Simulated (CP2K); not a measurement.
# Near-edge X-ray absorption of trifluoroacetonitrile by TDDFT, part 2 of 2

Where do the core excitations of trifluoroacetonitrile lie (C K and N K edges), and which settings decide that?

CP2K 2026.2; core excitations of trifluoroacetonitrile by linear-response TDDFT with core-valence separation.

So far. Step 2 (Geometry): The optimisation converged. Bond lengths (Å): N1–C2 1.163, C2–C3 1.485, C3–F4 1.354, C3–F5 1.355, C3–F6 1.362. Step 4 (GW2X correction, C K edge): Against PBEh(45%) in aug-cc-pVDZ, the leading lines move by +6.78 eV (C2, to 288.92) and +6.98 eV (C3, to 296.78).

## 5. N K edge, PBEh(45%), aug-cc-pVDZ

Level of this step: core excitations by linear-response TDDFT with core-valence separation, all-electron GAPW, PBEh(45%) (CP2K).

One atom of each bonding pattern is excited: N1 (bonded to C).

File run.inp:

```
&GLOBAL
  PROJECT mol
  RUN_TYPE ENERGY
  PRINT_LEVEL LOW
  PREFERRED_DIAG_LIBRARY SCALAPACK
&END GLOBAL
&FORCE_EVAL
  &DFT
    BASIS_SET_FILE_NAME EMSL_BASIS_SETS
    POTENTIAL_FILE_NAME POTENTIAL
    AUTO_BASIS RI_XAS MEDIUM
    CHARGE 0
    &MGRID
      CUTOFF 300
      REL_CUTOFF 50
      NGRIDS 5
    &END MGRID
    &QS
      METHOD GAPW
    &END QS
    &POISSON
      PERIODIC NONE
      PSOLVER WAVELET
    &END POISSON
    &SCF
      SCF_GUESS RESTART
      EPS_SCF 1.0E-07
      MAX_SCF 60
    &END SCF
    &XC
      &XC_FUNCTIONAL
        &HYB_GGA_XC_PBEH
          _BETA 0.45
        &END HYB_GGA_XC_PBEH
      &END XC_FUNCTIONAL
      &HF
        FRACTION 0.45
        &MEMORY
          MAX_MEMORY 3600
        &END MEMORY
      &END HF
    &END XC
    &XAS_TDP
      &DONOR_STATES
        DEFINE_EXCITED BY_INDEX
        ATOM_LIST 1
        STATE_TYPES 1s
        N_SEARCH 6
        LOCALIZE
      &END DONOR_STATES
      TAMM_DANCOFF T
      N_EXCITED 30
      GRID N 150 200
      &KERNEL
        RI_REGION 3
        &XC_FUNCTIONAL
          &HYB_GGA_XC_PBEH
            _BETA 0.45
          &END HYB_GGA_XC_PBEH
        &END XC_FUNCTIONAL
        &EXACT_EXCHANGE
          FRACTION 0.45
        &END EXACT_EXCHANGE
      &END KERNEL
    &END XAS_TDP
    &LOCALIZE
    &END LOCALIZE
  &END DFT
  &SUBSYS
    &CELL
      ABC 12 12 12
      PERIODIC NONE
    &END CELL
    &TOPOLOGY
      &CENTER_COORDINATES
      &END CENTER_COORDINATES
    &END TOPOLOGY
    &COORD
      N     2.194844    0.005070    0.036518
      C     1.033675    0.040806   -0.013243
      C    -0.451144    0.006332   -0.012563
      F    -0.896593   -1.023172   -0.771712
      F    -0.897487   -0.195242    1.250706
      F    -0.983295    1.166206   -0.489706
    &END COORD
    &KIND N
      BASIS_SET aug-cc-pVDZ
      POTENTIAL ALL
    &END KIND
    &KIND C
      BASIS_SET aug-cc-pVDZ
      POTENTIAL ALL
    &END KIND
    &KIND F
      BASIS_SET aug-cc-pVDZ
      POTENTIAL ALL
    &END KIND
  &END SUBSYS
&END FORCE_EVAL
```

Run with:

```
$ OMP_NUM_THREADS=2 cp2k.psmp -i run.inp -o run.out
```

Numbers of over 12 decimals in the logs are rounded to 6 here.

What it wrote:

```text
 [... SCF ...]
 Total energy:                                              -430.080540
 [...]
  # Start of calculations for donor state of type 1s for atom   1 of kind N
    The following localized MO(s) have been associated with the donor state(s)
    based on the overlap with the components of a minimal STO basis:
                                             Spin   MO index     overlap(sum)
                                                1          4          0.99445
    The next best overlap for spin 1 is 0.00000 for MO with index    1
    Mulliken population analysis retricted to the associated MO(s) yields:
                                                  Spin  MO index     charge
                                                     1         4      0.994
    Calculations done:
    First singlet XAS excitation energy (eV):                395.484957
  !===========================================================================!
  !     End of TDDFPT driven X-rays absorption spectroscopy calculations      !
  !===========================================================================!
 ENERGY| Total FORCE_EVAL ( QS ) energy [hartree]           -430.080540
```

Elapsed: 12 s, on 2 threads of Arm Neoverse V1, shared host; peak memory 1.2 GiB; 19 s of CPU time.

138 basis functions. The leading line of an atom is its first one with 35 % of the strongest within 2.5 eV of its lowest line over the strength cut. The first lines with a strength over 0.0015, states within 0.01 eV together:

```csv
atom,energy (eV),states,"strength, one atom"
N1 (bonded to C),395.49,1,0.0569
,395.51,1,0.0567
,400.35,1,0.0027
,402.17,1,0.0028
,402.21,1,0.0021
,402.34,1,0.0120
,403.40,2,0.0056
```

On this uncorrected scale the thresholds (GW2X ionisation energy less its shift, from the run below) lie at N1 402.5 eV; lines above them are discretised continuum.

Broadened with Gaussians of full width 0.5 eV, alike atoms added (oscillator strength per eV; rows of zeros left out):

```csv
E (eV),sum
395.00,0.014
395.25,0.107
395.50,0.212
395.75,0.107
396.00,0.014
400.00,0.001
400.25,0.005
400.50,0.004
400.75,0.001
401.75,0.002
402.00,0.014
402.25,0.031
402.50,0.021
402.75,0.004
403.00,0.002
403.25,0.009
403.50,0.012
403.75,0.005
404.00,0.001
405.00,0.002
405.25,0.011
405.50,0.022
405.75,0.018
406.00,0.015
406.25,0.014
406.50,0.010
406.75,0.003
407.00,0.003
407.25,0.006
407.50,0.002
409.00,0.001
409.25,0.002
```

## 6. GW2X correction, N K edge

Changed: GW2X switched on. The orbitals of the earlier run with this functional and basis are copied in, so most of the SCF is skipped.

run.inp, as its differences from that of step 5:

```diff
@@ -64,2 +64,4 @@
       &END KERNEL
+      &GW2X
+      &END GW2X
     &END XAS_TDP
```

What it wrote:

```text
 [... SCF ...]
 Total energy:                                              -430.080540
 [...]
  # Start of calculations for donor state of type 1s for atom   1 of kind N
    The following localized MO(s) have been associated with the donor state(s)
    based on the overlap with the components of a minimal STO basis:
                                             Spin   MO index     overlap(sum)
                                                1          4          0.99445
[...]
4                        0.000043
      Final GW2X shift for this donor MO (eV):   5.693338
    Calculations done:
    First singlet XAS excitation energy (eV):                401.178295
    Ionization potentials for XPS (GW2X):                    408.191549
  !===========================================================================!
  !     End of TDDFPT driven X-rays absorption spectroscopy calculations      !
  !===========================================================================!
 ENERGY| Total FORCE_EVAL ( QS ) energy [hartree]           -428.506669
```

Elapsed: 13 s, on 2 threads; peak memory 1.3 GiB; 21 s of CPU time.

The closing ENERGY line (-428.507 Ha) differs from the SCF total energy (-430.081 Ha); it is printed after the GW2X step and isn't used here.

Against PBEh(45%) in aug-cc-pVDZ, the leading line moves by +5.69 eV, to 401.18 eV.

```csv
atom,GW2X shift (eV),core ionisation energy (eV),leading line (eV),term value (eV)
N1,5.69,408.19,401.18,7.01
```

## 7. Another functional, C K edge

Changed: functional from PBEh(45%) to PBE0.

File run.inp:

```
&GLOBAL
  PROJECT mol
  RUN_TYPE ENERGY
  PRINT_LEVEL LOW
  PREFERRED_DIAG_LIBRARY SCALAPACK
&END GLOBAL
&FORCE_EVAL
  &DFT
    BASIS_SET_FILE_NAME EMSL_BASIS_SETS
    POTENTIAL_FILE_NAME POTENTIAL
    AUTO_BASIS RI_XAS MEDIUM
    CHARGE 0
    &MGRID
      CUTOFF 300
      REL_CUTOFF 50
      NGRIDS 5
    &END MGRID
    &QS
      METHOD GAPW
    &END QS
    &POISSON
      PERIODIC NONE
      PSOLVER WAVELET
    &END POISSON
    &SCF
      SCF_GUESS ATOMIC
      EPS_SCF 1.0E-07
      MAX_SCF 60
    &END SCF
    &XC
      &XC_FUNCTIONAL
        &HYB_GGA_XC_PBEH
        &END HYB_GGA_XC_PBEH
      &END XC_FUNCTIONAL
      &HF
        FRACTION 0.25
        &MEMORY
          MAX_MEMORY 3600
        &END MEMORY
      &END HF
    &END XC
    &XAS_TDP
      &DONOR_STATES
        DEFINE_EXCITED BY_INDEX
        ATOM_LIST 2 3
        STATE_TYPES 1s 1s
        N_SEARCH 6
        LOCALIZE
      &END DONOR_STATES
      TAMM_DANCOFF T
      N_EXCITED 30
      GRID C 150 200
      &KERNEL
        RI_REGION 3
        &XC_FUNCTIONAL
          &HYB_GGA_XC_PBEH
          &END HYB_GGA_XC_PBEH
        &END XC_FUNCTIONAL
        &EXACT_EXCHANGE
          FRACTION 0.25
        &END EXACT_EXCHANGE
      &END KERNEL
    &END XAS_TDP
    &LOCALIZE
    &END LOCALIZE
  &END DFT
  &SUBSYS
    &CELL
      ABC 12 12 12
      PERIODIC NONE
    &END CELL
    &TOPOLOGY
      &CENTER_COORDINATES
      &END CENTER_COORDINATES
    &END TOPOLOGY
    &COORD
      N     2.194844    0.005070    0.036518
      C     1.033675    0.040806   -0.013243
      C    -0.451144    0.006332   -0.012563
      F    -0.896593   -1.023172   -0.771712
      F    -0.897487   -0.195242    1.250706
      F    -0.983295    1.166206   -0.489706
    &END COORD
    &KIND N
      BASIS_SET aug-cc-pVDZ
      POTENTIAL ALL
    &END KIND
    &KIND C
      BASIS_SET aug-cc-pVDZ
      POTENTIAL ALL
    &END KIND
    &KIND F
      BASIS_SET aug-cc-pVDZ
      POTENTIAL ALL
    &END KIND
  &END SUBSYS
&END FORCE_EVAL
```

What it wrote:

```text
 [... SCF ...]
 Total energy:                                              -430.081346
 [...]
  # Start of calculations for donor state of type 1s for atom   2 of kind C
    The following localized MO(s) have been associated with the donor state(s)
    based on the overlap with the components of a minimal STO basis:
                                             Spin   MO index     overlap(sum)
                                                1          6          0.99983
[...]
Mulliken population analysis retricted to the associated MO(s) yields:
                                                  Spin  MO index     charge
                                                     1         5      0.999
    Calculations done:
    First singlet XAS excitation energy (eV):                283.832519
  !===========================================================================!
  !     End of TDDFPT driven X-rays absorption spectroscopy calculations      !
  !===========================================================================!
 ENERGY| Total FORCE_EVAL ( QS ) energy [hartree]           -430.081346
```

It took 40 s on 2 threads; peak memory 1.2 GiB.

Against PBEh(45%) in aug-cc-pVDZ, the leading lines move by -5.35 eV (C2, to 276.79) and -5.97 eV (C3, to 283.83); the strength of C2's goes from 0.0484 to 0.0374.

## 8. GW2X on another functional, C K edge

Changed: functional from PBEh(45%) to PBE0 and GW2X switched on. The orbitals of the earlier run with this functional and basis are copied in, so most of the SCF is skipped.

File run.inp:

```
&GLOBAL
  PROJECT mol
  RUN_TYPE ENERGY
  PRINT_LEVEL LOW
  PREFERRED_DIAG_LIBRARY SCALAPACK
&END GLOBAL
&FORCE_EVAL
  &DFT
    BASIS_SET_FILE_NAME EMSL_BASIS_SETS
    POTENTIAL_FILE_NAME POTENTIAL
    AUTO_BASIS RI_XAS MEDIUM
    CHARGE 0
    &MGRID
      CUTOFF 300
      REL_CUTOFF 50
      NGRIDS 5
    &END MGRID
    &QS
      METHOD GAPW
    &END QS
    &POISSON
      PERIODIC NONE
      PSOLVER WAVELET
    &END POISSON
    &SCF
      SCF_GUESS RESTART
      EPS_SCF 1.0E-07
      MAX_SCF 60
    &END SCF
    &XC
      &XC_FUNCTIONAL
        &HYB_GGA_XC_PBEH
        &END HYB_GGA_XC_PBEH
      &END XC_FUNCTIONAL
      &HF
        FRACTION 0.25
        &MEMORY
          MAX_MEMORY 3600
        &END MEMORY
      &END HF
    &END XC
    &XAS_TDP
      &DONOR_STATES
        DEFINE_EXCITED BY_INDEX
        ATOM_LIST 2 3
        STATE_TYPES 1s 1s
        N_SEARCH 6
        LOCALIZE
      &END DONOR_STATES
      TAMM_DANCOFF T
      N_EXCITED 30
      GRID C 150 200
      &KERNEL
        RI_REGION 3
        &XC_FUNCTIONAL
          &HYB_GGA_XC_PBEH
          &END HYB_GGA_XC_PBEH
        &END XC_FUNCTIONAL
        &EXACT_EXCHANGE
          FRACTION 0.25
        &END EXACT_EXCHANGE
      &END KERNEL
      &GW2X
      &END GW2X
    &END XAS_TDP
    &LOCALIZE
    &END LOCALIZE
  &END DFT
  &SUBSYS
    &CELL
      ABC 12 12 12
      PERIODIC NONE
    &END CELL
    &TOPOLOGY
      &CENTER_COORDINATES
      &END CENTER_COORDINATES
    &END TOPOLOGY
    &COORD
      N     2.194844    0.005070    0.036518
      C     1.033675    0.040806   -0.013243
      C    -0.451144    0.006332   -0.012563
      F    -0.896593   -1.023172   -0.771712
      F    -0.897487   -0.195242    1.250706
      F    -0.983295    1.166206   -0.489706
    &END COORD
    &KIND N
      BASIS_SET aug-cc-pVDZ
      POTENTIAL ALL
    &END KIND
    &KIND C
      BASIS_SET aug-cc-pVDZ
      POTENTIAL ALL
    &END KIND
    &KIND F
      BASIS_SET aug-cc-pVDZ
      POTENTIAL ALL
    &END KIND
  &END SUBSYS
&END FORCE_EVAL
```

What it wrote:

```text
 [... SCF ...]
 Total energy:                                              -430.081346
 [...]
  # Start of calculations for donor state of type 1s for atom   2 of kind C
    The following localized MO(s) have been associated with the donor state(s)
    based on the overlap with the components of a minimal STO basis:
                                             Spin   MO index     overlap(sum)
                                                1          6          0.99983
[...]
3                        0.003808
      Final GW2X shift for this donor MO (eV):  14.070228
    Calculations done:
    First singlet XAS excitation energy (eV):                297.902748
    Ionization potentials for XPS (GW2X):                    301.593422
  !===========================================================================!
  !     End of TDDFPT driven X-rays absorption spectroscopy calculations      !
  !===========================================================================!
 ENERGY| Total FORCE_EVAL ( QS ) energy [hartree]           -428.490111
```

It took 17 s on 2 threads; peak memory 1.3 GiB.

The closing ENERGY line (-428.490 Ha) differs from the SCF total energy (-430.081 Ha); it is printed after the GW2X step and isn't used here.

Against PBEh(45%) in aug-cc-pVDZ, the leading lines move by +8.61 eV (C2, to 290.75) and +8.10 eV (C3, to 297.90).

```csv
atom,GW2X shift (eV),core ionisation energy (eV),leading line (eV),term value (eV)
C2,13.96,295.22,290.75,4.47
C3,14.07,301.59,297.90,3.69
```

## 9. Another basis, C K edge

Changed: basis from aug-cc-pVDZ to pc-2.

File run.inp:

```
&GLOBAL
  PROJECT mol
  RUN_TYPE ENERGY
  PRINT_LEVEL LOW
  PREFERRED_DIAG_LIBRARY SCALAPACK
&END GLOBAL
&FORCE_EVAL
  &DFT
    BASIS_SET_FILE_NAME EMSL_BASIS_SETS
    POTENTIAL_FILE_NAME POTENTIAL
    AUTO_BASIS RI_XAS MEDIUM
    CHARGE 0
    &MGRID
      CUTOFF 300
      REL_CUTOFF 50
      NGRIDS 5
    &END MGRID
    &QS
      METHOD GAPW
    &END QS
    &POISSON
      PERIODIC NONE
      PSOLVER WAVELET
    &END POISSON
    &SCF
      SCF_GUESS ATOMIC
      EPS_SCF 1.0E-07
      MAX_SCF 60
    &END SCF
    &XC
      &XC_FUNCTIONAL
        &HYB_GGA_XC_PBEH
          _BETA 0.45
        &END HYB_GGA_XC_PBEH
      &END XC_FUNCTIONAL
      &HF
        FRACTION 0.45
        &MEMORY
          MAX_MEMORY 3600
        &END MEMORY
      &END HF
    &END XC
    &XAS_TDP
      &DONOR_STATES
        DEFINE_EXCITED BY_INDEX
        ATOM_LIST 2 3
        STATE_TYPES 1s 1s
        N_SEARCH 6
        LOCALIZE
      &END DONOR_STATES
      TAMM_DANCOFF T
      N_EXCITED 30
      GRID C 150 200
      &KERNEL
        RI_REGION 3
        &XC_FUNCTIONAL
          &HYB_GGA_XC_PBEH
            _BETA 0.45
          &END HYB_GGA_XC_PBEH
        &END XC_FUNCTIONAL
        &EXACT_EXCHANGE
          FRACTION 0.45
        &END EXACT_EXCHANGE
      &END KERNEL
    &END XAS_TDP
    &LOCALIZE
    &END LOCALIZE
  &END DFT
  &SUBSYS
    &CELL
      ABC 12 12 12
      PERIODIC NONE
    &END CELL
    &TOPOLOGY
      &CENTER_COORDINATES
      &END CENTER_COORDINATES
    &END TOPOLOGY
    &COORD
      N     2.194844    0.005070    0.036518
      C     1.033675    0.040806   -0.013243
      C    -0.451144    0.006332   -0.012563
      F    -0.896593   -1.023172   -0.771712
      F    -0.897487   -0.195242    1.250706
      F    -0.983295    1.166206   -0.489706
    &END COORD
    &KIND N
      BASIS_SET pc-2
      POTENTIAL ALL
    &END KIND
    &KIND C
      BASIS_SET pc-2
      POTENTIAL ALL
    &END KIND
    &KIND F
      BASIS_SET pc-2
      POTENTIAL ALL
    &END KIND
  &END SUBSYS
&END FORCE_EVAL
```

What it wrote:

```text
 [... SCF ...]
 Total energy:                                              -430.202757
 [...]
  # Start of calculations for donor state of type 1s for atom   2 of kind C
    The following localized MO(s) have been associated with the donor state(s)
    based on the overlap with the components of a minimal STO basis:
                                             Spin   MO index     overlap(sum)
                                                1          6          0.99806
[...]
Mulliken population analysis retricted to the associated MO(s) yields:
                                                  Spin  MO index     charge
                                                     1         5      0.999
    Calculations done:
    First singlet XAS excitation energy (eV):                289.577256
  !===========================================================================!
  !     End of TDDFPT driven X-rays absorption spectroscopy calculations      !
  !===========================================================================!
 ENERGY| Total FORCE_EVAL ( QS ) energy [hartree]           -430.202757
```

It took 49 s on 2 threads; peak memory 1.7 GiB.

Against PBEh(45%) in aug-cc-pVDZ, the leading lines move by -0.36 eV (C2, to 281.78) and -0.22 eV (C3, to 289.58); the strength of C2's goes from 0.0484 to 0.0506.

```csv
atom,energy (eV),states,"strength, one atom"
C2 (bonded to C and N),281.78,1,0.0506
,281.80,1,0.0509
,285.85,1,0.0084
,289.27,1,0.0245
C3 (bonded to C and 3 F),289.58,1,0.0536
,289.59,1,0.0535
,291.73,1,0.0879
,293.53,1,0.0116
```

## 10. The C K edge level by level

```csv
level,exact exchange (%),C2 (eV),C3 (eV)
PBE0,25,276.79,283.83
PBEh(45%),45,282.14,289.80
PBE0 + GW2X,25,290.75,297.90
PBEh(45%) + GW2X,45,288.92,296.78
```

Leading lines.

## 11. The N K edge level by level

```csv
level,exact exchange (%),N1 (eV)
PBEh(45%),45,395.49
PBEh(45%) + GW2X,45,401.18
```

Leading lines.

## 12. Results

```
C 1s ionisation energy, PBEh(45%) + GW2X  : C2 295.52 and C3 302.20 eV
N 1s ionisation energy, PBEh(45%) + GW2X  : N1 408.19 eV
C K edge, leading lines, PBEh(45%) + GW2X : C2 288.92 eV and C3 296.78 eV
N K edge, leading lines, PBEh(45%) + GW2X : N1 401.18 eV
```

With GW2X the ionisation energy of C2 follows the functional less (295.22 and 295.52 eV) than the term value does (4.47 and 6.60 eV). At the C K edge the leading line of C2 moves from 276.8 eV (PBE0) to 282.1 eV (PBEh(45%)); with GW2X it lies at 290.8 eV (PBE0) and 288.9 eV (PBEh(45%)). At PBEh(45%) + GW2X the leading lines run from C2 (bonded to C and N) to C3 (bonded to C and 3 F) over 7.86 eV. Lines are vertical, at one geometry, with no vibrational structure. GW2X ionisation energies and lines can be off by 1 to 2 eV either way, and a good line position may hide errors that cancel. These values hold no scalar relativity, about 0.1 eV for C 1s. Rydberg lines, and the discretised continuum above threshold, depend on the basis and the box.

[Banner, clock and machine lines of the logs are left out without a mark of their own.]

[Logs are printed without paths, hosts, clocks, repeated set-up lines and the standing remarks that a program may print on its own settings, such as how far it seeks lower states.]

[Hosts, paths, dates, database ids (printed as entryN), source tags and the programs' standing remarks are cut or masked in the printed files.]
